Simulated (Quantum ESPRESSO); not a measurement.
# Al3GaAs4 (alloy, x = 0.25, one random ordering in a cell of 16 atoms, cell built by hand): band edges, effective masses and transport, part 2 of 7

Wanted: the gap, valleys, effective masses and constant-relaxation-time transport of Al3GaAs4 (alloy, x = 0.25, one random ordering in a cell of 16 atoms, cell built by hand).

Quantum ESPRESSO 7.5; DFT PBEsol, scalar-relativistic, plane waves, GBRV ultrasoft pseudopotentials.

So far, gap on the ground-state mesh (eV): step 2 (a first look on a coarse mesh) 1.08.

The structure was built from a prototype and need not be the compound's stable phase.

## Step 3: Relaxing the structure

Band edges move by tens of meV for each per cent of volume, so cell and ions are relaxed before anything is read from the bands.

File relax.in:

```
 &control
    calculation='vc-relax',
    prefix='x',
    outdir='./tmp',
    pseudo_dir='./pseudo',
    tprnfor=.true.,
    tstress=.true.,
    forc_conv_thr=2.0d-05,
    etot_conv_thr=1.0d-07,
    nstep=40,
 /
 &system
    ibrav=0,
    nat=8,
    ntyp=3,
    ecutwfc=45.0,
    ecutrho=270.0,
    occupations='fixed',
    nbnd=26,
 /
 &electrons
    conv_thr=1.0d-11,
    mixing_beta=0.7,
    electron_maxstep=100,
 /
 &ions
 /
 &cell
    press_conv_thr=0.1,
 /
ATOMIC_SPECIES
 Ga     69.7230  Ga.upf
 Al     26.9815  Al.upf
 As     74.9216  As.upf
CELL_PARAMETERS angstrom
     4.001517000    0.000000000    0.000000000
     0.000000000    4.001517000    5.659000000
     0.000000000   -4.001517000    5.659000000
ATOMIC_POSITIONS crystal
 Ga     0.000000000   0.000000000   0.000000000
 Al     0.500000000   0.500000000   0.000000000
 Al     0.000000000   0.500000000   0.500000000
 Al     0.500000000   0.000000000   0.500000000
 As     0.000000000   0.375000000   0.875000000
 As     0.500000000   0.875000000   0.875000000
 As     0.000000000   0.875000000   0.375000000
 As     0.500000000   0.375000000   0.375000000
K_POINTS automatic
 6 4 4 0 0 0
```

Started as:

```bash
$ OMP_NUM_THREADS=1 mpirun -n 4 pw.x -nk 4 -in relax.in > relax.out
```

What it wrote:

```text
[banner, memory and clock lines left out]
Program PWSCF v.7.5

     Message from routine setup:
     using ibrav=0 with symmetry is DISCOURAGED, use correct ibrav instead

     G-vector sticks info

     bravais-lattice index     =            0
     lattice parameter (alat)  =       7.5618  a.u.
     unit-cell volume          =    1222.9695 (a.u.)^3
     number of atoms/cell      =            8
     number of atomic types    =            3
     number of electrons       =        48.00
     number of Kohn-Sham states=           26
     kinetic-energy cutoff     =      45.0000  Ry
     charge density cutoff     =     270.0000  Ry
     scf convergence threshold =      1.0E-11
     mixing beta               =       0.7000
     number of iterations used =            8  plain     mixing
     energy convergence thresh.=      1.0E-07
     force convergence thresh. =      2.0E-05
     press convergence thresh. =      1.0E-01
     Exchange-correlation= SLA  PW   PSX  PSC
                           (   1   4  10   8   0   0   0)
     nstep                     =           40

     celldm(1)=   7.561771  celldm(2)=   0.000000  celldm(3)=   0.000000
     celldm(4)=   0.000000  celldm(5)=   0.000000  celldm(6)=   0.000000

     crystal axes: (cart. coord. in units of alat)
               a(1) = (   1.000000   0.000000   0.000000 )
               a(2) = (   0.000000   1.000000   1.414214 )
               a(3) = (   0.000000  -1.000000   1.414214 )

     reciprocal axes: (cart. coord. in units 2 pi/alat)
               b(1) = (  1.000000  0.000000 -0.000000 )
               b(2) = ( -0.000000  0.500000  0.353553 )
               b(3) = (  0.000000 -0.500000  0.353553 )

     PseudoPot. # 1 for Ga read from file:
     ./pseudo/Ga.upf
     Pseudo is Ultrasoft + core correction, Zval = 19.0
     Using radial grid of  871 points,  6 beta functions with:
                l(1) =   0
                l(2) =   0
                l(3) =   1
                l(4) =   1
                l(5) =   2
                l(6) =   2
     Q(r) pseudized with  8 coefficients,  rinner =    1.250   1.250   1.250
                                                       1.250   1.250

     PseudoPot. # 2 for Al read from file:
     ./pseudo/Al.upf
     Pseudo is Ultrasoft + core correction, Zval =  3.0
     Using radial grid of  893 points,  3 beta functions with:
                l(1) =   0
                l(2) =   1
                l(3) =   2
     Q(r) pseudized with  8 coefficients,  rinner =    0.900   0.900   0.900
                                                       0.900   0.900

     PseudoPot. # 3 for As read from file:
     ./pseudo/As.upf
     Pseudo is Ultrasoft + core correction, Zval =  5.0
     Using radial grid of  875 points,  6 beta functions with:
                l(1) =   0
                l(2) =   0
                l(3) =   1
                l(4) =   1
                l(5) =   2
                l(6) =   2
     Q(r) pseudized with  8 coefficients,  rinner =    1.300   1.300   1.300
                                                       1.300   1.300

     atomic species   valence    mass     pseudopotential
     Ga               19.00    69.72300     Ga( 1.00)
     Al                3.00    26.98150     Al( 1.00)
     As                5.00    74.92160     As( 1.00)

      4 Sym. Ops. (no inversion) found

   Cartesian axes

     site n.     atom                  positions (alat units)
         1        Ga     tau(   1) = (   0.0000000   0.0000000   0.0000000  )
         2        Al     tau(   2) = (   0.5000000   0.5000000   0.7071068  )
         3        Al     tau(   3) = (   0.0000000   0.0000000   1.4142137  )
         4        Al     tau(   4) = (   0.5000000  -0.5000000   0.7071068  )
         5        As     tau(   5) = (   0.0000000  -0.5000000   1.7677671  )
         6        As     tau(   6) = (   0.5000000   0.0000000   2.4748739  )
         7        As     tau(   7) = (   0.0000000   0.5000000   1.7677671  )
         8        As     tau(   8) = (   0.5000000   0.0000000   1.0606602  )

     number of k points=    28
                       cart. coord. in units 2pi/alat
        k(    1) = (   0.0000000   0.0000000   0.0000000), wk =   0.0208333
        k(    2) = (   0.0000000  -0.1250000   0.0883883), wk =   0.0833333
        k(    3) = (   0.0000000   0.2500000  -0.1767767), wk =   0.0416667
        k(    4) = (   0.0000000   0.0000000   0.1767767), wk =   0.0416667
        k(    5) = (   0.0000000   0.3750000  -0.0883883), wk =   0.0833333
        k(    6) = (   0.0000000   0.2500000   0.0000000), wk =   0.0416667
        k(    7) = (   0.0000000   0.0000000  -0.3535534), wk =   0.0208333
        k(    8) = (   0.1666667   0.0000000   0.0000000), wk =   0.0416667
        k(    9) = (   0.1666667  -0.1250000   0.0883883), wk =   0.1666667
        k(   10) = (   0.1666667   0.2500000  -0.1767767), wk =   0.0833333
        k(   11) = (   0.1666667   0.0000000   0.1767767), wk =   0.0833333
        k(   12) = (   0.1666667   0.3750000  -0.0883883), wk =   0.1666667
        k(   13) = (   0.1666667   0.2500000   0.0000000), wk =   0.0833333
        k(   14) = (   0.1666667   0.0000000  -0.3535534), wk =   0.0416667
        k(   15) = (   0.3333333   0.0000000   0.0000000), wk =   0.0416667
        k(   16) = (   0.3333333  -0.1250000   0.0883883), wk =   0.1666667
[...]
k(   21) = (   0.3333333   0.0000000  -0.3535534), wk =   0.0416667
        k(   22) = (  -0.5000000   0.0000000   0.0000000), wk =   0.0208333
        k(   23) = (  -0.5000000  -0.1250000   0.0883883), wk =   0.0833333
        k(   24) = (  -0.5000000   0.2500000  -0.1767767), wk =   0.0416667
        k(   25) = (  -0.5000000   0.0000000   0.1767767), wk =   0.0416667
        k(   26) = (  -0.5000000   0.3750000  -0.0883883), wk =   0.0833333
        k(   27) = (  -0.5000000   0.2500000   0.0000000), wk =   0.0416667
        k(   28) = (  -0.5000000   0.0000000  -0.3535534), wk =   0.0208333

     Dense  grid:    91775 G-vectors     FFT dimensions: (  40,  72,  72)

     Smooth grid:    49857 G-vectors     FFT dimensions: (  36,  60,  60)

     Initial potential from superposition of free atoms

     starting charge      46.9920, renormalised to      48.0000
     Starting wfcs are   40 randomized atomic wfcs

     per-process dynamical memory:    92.2 Mb

     Self-consistent Calculation

     iteration #  1     ecut=    45.00 Ry     beta= 0.70
     Davidson diagonalization with overlap
     ethr =  1.00E-02,  avg # of iterations =  2.2

     total energy              =    -594.63910741 Ry
     estimated scf accuracy    <       1.09265768 Ry

[...]
XML data file
     NEW-OLD atomic charge density approx. for the potential
     New effective cutoffs (rho, wfc):  269.02   44.85

     per-process dynamical memory:   114.7 Mb

     Self-consistent Calculation

     iteration #  1     ecut=    45.00 Ry     beta= 0.70
     Davidson diagonalization with overlap
     ethr =  1.00E-06,  avg # of iterations =  2.0

     Threshold (ethr) on eigenvalues was too large:
     Diagonalizing with lowered threshold

     Davidson diagonalization with overlap
     ethr =  2.59E-13,  avg # of iterations =  8.2

     total energy              =    -595.15024479 Ry
     estimated scf accuracy    <          1.1E-10 Ry

     iteration #  2     ecut=    45.00 Ry     beta= 0.70
     Davidson diagonalization with overlap
     ethr =  2.31E-13,  avg # of iterations =  2.1

     total energy              =    -595.15024479 Ry
     estimated scf accuracy    <          3.6E-11 Ry

     iteration #  3     ecut=    45.00 Ry     beta= 0.70
     Davidson diagonalization with overlap
     ethr =  1.00E-13,  avg # of iterations =  2.0

     total energy              =    -595.15024479 Ry
     estimated scf accuracy    <          1.0E-11 Ry

     iteration #  4     ecut=    45.00 Ry     beta= 0.70
     Davidson diagonalization with overlap
     ethr =  1.00E-13,  avg # of iterations =  1.3

     total energy              =    -595.15024479 Ry
     estimated scf accuracy    <          9.3E-13 Ry

     iteration #  5     ecut=    45.00 Ry     beta= 0.70
     Davidson diagonalization with overlap
     ethr =  1.00E-13,  avg # of iterations =  1.0

     End of self-consistent calculation

          k = 0.0000 0.0000 0.0000 (  6135 PWs)   bands (ev):

[...]
k =-0.0000-0.1246 0.0883 (  6214 PWs)   bands (ev):

[...]
k = 0.0000 0.2493-0.1765 (  6220 PWs)   bands (ev):

[...]
k =-0.0000 0.0000 0.1765 (  6211 PWs)   bands (ev):

[...]
k = 0.0000 0.3739-0.0883 (  6228 PWs)   bands (ev):

[...]
k = 0.0000 0.2493 0.0000 (  6246 PWs)   bands (ev):

[...]
k = 0.0000-0.0000-0.3530 (  6282 PWs)   bands (ev):

[...]
k = 0.1661-0.0000 0.0000 (  6210 PWs)   bands (ev):

[...]
k = 0.1661-0.1246 0.0883 (  6225 PWs)   bands (ev):

[...]
k = 0.1661 0.2493-0.1765 (  6220 PWs)   bands (ev):

[...]
k = 0.1661 0.0000 0.1765 (  6239 PWs)   bands (ev):

[...]
k = 0.1661 0.3739-0.0883 (  6235 PWs)   bands (ev):

[...]
k = 0.1661 0.2493 0.0000 (  6230 PWs)   bands (ev):

[...]
k = 0.1661-0.0000-0.3530 (  6248 PWs)   bands (ev):

[...]
k = 0.3321-0.0000 0.0000 (  6258 PWs)   bands (ev):

[...]
k = 0.3321-0.1246 0.0883 (  6230 PWs)   bands (ev):

[...]
k = 0.3321 0.2493-0.1765 (  6228 PWs)   bands (ev):

[...]
k = 0.3321 0.0000 0.1765 (  6247 PWs)   bands (ev):

[...]
k = 0.3321 0.3739-0.0883 (  6250 PWs)   bands (ev):

[...]
k = 0.3321 0.2493 0.0000 (  6245 PWs)   bands (ev):

[...]
k = 0.3321-0.0000-0.3530 (  6244 PWs)   bands (ev):

[...]
7.1030   7.2830

          k =-0.4982 0.0000-0.0000 (  6236 PWs)   bands (ev):

[...]
8.3259   8.5004

          k =-0.4982-0.1246 0.0883 (  6248 PWs)   bands (ev):

[...]
8.2262   8.4271

          k =-0.4982 0.2493-0.1765 (  6256 PWs)   bands (ev):

[...]
7.4330   7.6674

          k =-0.4982 0.0000 0.1765 (  6244 PWs)   bands (ev):

[...]
7.6563   7.7050

          k =-0.4982 0.3739-0.0883 (  6250 PWs)   bands (ev):

[...]
-5.2747  -5.1790  -4.8187  -4.7949  -0.9065  -0.2163  -0.1306  -0.0036
     2.5173   2.5438   3.1471   3.1483   3.4279   3.4864   4.0969   4.1309
     6.9398   7.0828

          k =-0.4982 0.2493 0.0000 (  6218 PWs)   bands (ev):

   -88.5410 -88.5404 -88.5395  -9.1812  -9.1506  -9.1267  -9.0768  -9.0680
    -5.1430  -5.0659  -5.0042  -4.9512  -0.7247  -0.0923   0.1798   0.3874
     2.3970   2.4940   2.6064   2.6197   3.1272   3.1449   3.6484   3.6524
     7.9093   7.9851

          k =-0.4982-0.0000-0.3530 (  6252 PWs)   bands (ev):

   -88.5411 -88.5405 -88.5395  -9.1817  -9.1497  -9.1273  -9.0769  -9.0679
    -5.3407  -5.2357  -4.6937  -4.6917  -1.1027  -0.4059  -0.3456  -0.2321
     2.9873   2.9925   2.9935   3.0005   4.3636   4.3740   4.4053   4.4180
     6.5526   6.6228

     highest occupied, lowest unoccupied level (ev):     5.2923    6.3539

!    total energy              =    -595.15024479 Ry
     estimated scf accuracy    <          7.5E-14 Ry

     The total energy is the sum of the following terms:
     one-electron contribution =    -489.81468983 Ry
     hartree contribution      =     262.56706407 Ry
     xc contribution           =    -185.93983442 Ry
     ewald contribution        =    -181.96278461 Ry

     convergence has been achieved in   5 iterations

     Forces acting on atoms (cartesian axes, Ry/au):

     atom    1 type  1   force =     0.00000000   -0.00000000   -0.00002234
     atom    2 type  2   force =    -0.00000000   -0.00001933    0.00000742
     atom    3 type  2   force =    -0.00000000    0.00000000    0.00003195
     atom    4 type  2   force =     0.00000000    0.00001933    0.00000742
     atom    5 type  3   force =    -0.00000000   -0.00002543   -0.00000239
     atom    6 type  3   force =     0.00000000   -0.00000000   -0.00002975
     atom    7 type  3   force =     0.00000000    0.00002543   -0.00000239
     atom    8 type  3   force =    -0.00000000    0.00000000    0.00001008

     Total force =     0.000068     Total SCF correction =     0.000001

     Computing stress (Cartesian axis) and pressure

          total   stress  (Ry/bohr**3)                   (kbar)     P=        0.00
  -0.00000010   0.00000000   0.00000000           -0.01        0.00        0.00
   0.00000000   0.00000009   0.00000000            0.00        0.01        0.00
   0.00000000   0.00000000   0.00000011            0.00        0.00        0.02

     Message from routine bfgs:
     history already reset at previous step: exiting
     Energy error            =      6.1E-09 Ry
     Gradient error          =      3.2E-05 Ry/Bohr
     Cell gradient error     =      1.6E-02 kbar

     bfgs failed after  13 scf cycles and  12 bfgs steps, convergence not achieved
     (criteria: energy <  1.0E-07 Ry, force <  2.0E-05 Ry/Bohr, cell <  1.0E-01 kbar)

     End of BFGS Geometry Optimization

     Final enthalpy           =    -595.1502447856 Ry

     File ./tmp/x.bfgs deleted, as requested
Begin final coordinates
     new unit-cell volume =   1232.94141 a.u.^3 (   182.70307 Ang^3 )
     density =      4.09315 g/cm^3

CELL_PARAMETERS (angstrom)
   4.016329037  -0.000000000   0.000000000
   0.000000000   4.013099232   5.667697450
  -0.000000000  -4.013099232   5.667697450

ATOMIC_POSITIONS (crystal)
Ga               0.0000000000        0.0000720432        0.0000720432
Al               0.5000000000        0.4994954206        0.0004479367
Al              -0.0000000000        0.4997930261        0.4997930261
Al               0.5000000000        0.0004479367        0.4994954206
As               0.0000000000        0.3754413286        0.8748947061
As               0.5000000000        0.8747589512        0.8747589512
As               0.0000000000        0.8748947061        0.3754413286
As               0.5000000000        0.3750965875        0.3750965875
End final coordinates

     Writing config-only to output data dir ./tmp/x.save/ :
     XML data file

     XML data file, charge density, pseudopotentials, collected wavefunctions
```

It took 5.3 min on 4 MPI ranks of Arm Neoverse V2, shared host; peak memory 0.22 GiB; 21 min of CPU time.

Relaxation path:

```csv
step,energy less that of the first step (eV),largest force (eV/Å),volume (Å³)
1,0.0000,0.0415,181.23
2,-0.0018,0.0311,181.78
3,-0.0029,0.0183,182.36
4,-0.0031,0.0079,182.74
5,-0.0031,0.0057,182.75
6,-0.0031,0.0033,182.74
7,-0.0031,0.0020,182.72
8,-0.0031,0.0024,182.70
9,-0.0031,0.0024,182.70
10,-0.0031,0.0020,182.70
11,-0.0031,0.0009,182.70
12,-0.0031,0.0008,182.70
13,-0.0031,0.0008,182.70
```

```csv
"conventional cell, symmetrised",before,after,change
a (Å),4.002,4.016,+0.4 %
b (Å),8.003,8.026,+0.3 %
c (Å),11.318,11.335,+0.2 %
volume (Å³/atom),22.65,22.84,+0.8 %
```

This step gave:

- free energy: -8097.4316 eV
- energy per atom: -1012.1789 eV
- volume per atom: 22.84 Å³
- pressure: 6.67e-4 GPa
- gap on the ground-state mesh: 1.062 eV

The relaxation ends with a largest force of 8.2e-4 eV/Å.

(Part 2 of 7 ends here.)

[Launcher and loader lines and one remark on files are left out of these logs.]

[Logs are printed without paths, hosts, clocks, repeated set-up lines and the standing remarks that a program may print on its own settings, such as how far it seeks lower states.]

[Hosts, paths, dates, database ids (printed as entryN), source tags and the programs' standing remarks are cut or masked in the printed files.]
